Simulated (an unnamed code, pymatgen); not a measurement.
## An unknown phase: cell and symmetry from its lines

A single-phase powder gives the lines below with neutrons of λ = 2.52 Å. Its formula is BaVSiH. Its calculated density is 4.23 g/cm³.

Calculated pattern (pymatgen): kinematic powder neutron diffraction, constant wavelength, bound coherent scattering lengths of natural elements, Lorentz factor 1/(sin² θ cos θ), nuclear scattering alone, isotropic B of 0.24 Å² (Ba), 0.41 Å² (V), 0.35 Å² (Si) and 0.66 Å² (H). In this Laue class inequivalent planes fall at the same angle; a line is named by one strong member, which may differ between radiations. Listed are lines of intensity 0.1 or more between 5° and 120°.

2θ in degrees (relative intensity): 28.035 (7.1), 39.069 (73), 48.773 (100), 57.951 (15), 70.783 (10), 72.120 (26), 77.771 (7.3), 83.942 (22), 90.676 (42), 93.213 (2.8), 98.060 (48), 106.240 (36), 111.335 (18)

**Task.** Index the lines, give the cell and say what the absences tell of the space group.

A cell with hexagonal axes accounts for every line: 1/d² = 4(h² + hk + k²)/(3a²) + l²/c². Least squares over the listed lines gives 4/(3a²) = 0.070426 and 1/c² = 0.036955 Å⁻².

| 2θ (°) | 1/d² obs | hkl | 1/d² calc |
| --- | --- | --- | --- |
| 28.035 | 0.03695 | 001 | 0.03695 |
| 39.069 | 0.07042 | 100 | 0.07043 |
| 48.773 | 0.10738 | 101 | 0.10738 |
| 57.951 | 0.14782 | 002 | 0.14782 |
| 70.783 | 0.21128 | 110 | 0.21128 |
| 72.120 | 0.21825 | 102 | 0.21824 |
| 77.771 | 0.24823 | 111 | 0.24823 |
| 83.942 | 0.28170 | 200 | 0.28170 |
| 90.676 | 0.31866 | 021 | 0.31866 |
| 93.213 | 0.33259 | 003 | 0.33259 |
| 98.060 | 0.35910 | 112 | 0.35910 |
| 106.240 | 0.40302 | 103 | 0.40302 |
| 111.335 | 0.42952 | 022 | 0.42952 |

Cell: a = 4.3511 Å, c = 5.2019 Å; volume 85.3 Å³.

In the true structure no condition holds for general hkl: the lattice is primitive. The space group sets no further condition on zones or rows. Absences alone leave P3, P-3, P312, P321, P3m1, P31m, P-31m, P-3m1, P6, P-6, P6/m, P622, P6mm, P-6m2, P-62m and P6/mmm; intensities must choose among them.

Z = ρV/(1.6605 M) = 4.23 × 85.3/(1.6605 × 217.36) = 1.00, so Z = 1.

The structure behind the pattern is BaVSiH in P3m1 (no. 156):

```csv
site,atom,x,y,z
1a,Ba,0,0,0.9969
1c,V,2/3,1/3,0.5230
1b,Si,1/3,2/3,0.4816
1c,H,2/3,1/3,0.8628
```

A made-up structure: cell and coordinates come from a PBE relaxation of a made-up starting structure.

Run times and hardware (BaVSiH), all on 4 threads of Arm Neoverse V1, shared host:

| program | run | level | atoms | k-mesh | cutoff | wall time |
| --- | --- | --- | --- | --- | --- | --- |
| pymatgen | neutron powder pattern | – | – | – | – | 1.5 s |
| unnamed code | cell relaxation | PBE, spin-polarised | 4 | 7×7×6 | 420 eV | 34 s |

[Logs are printed without paths, hosts, clocks, repeated set-up lines and the standing remarks that a program may print on its own settings, such as how far it seeks lower states.]

[A formula made up here can match a known compound.]
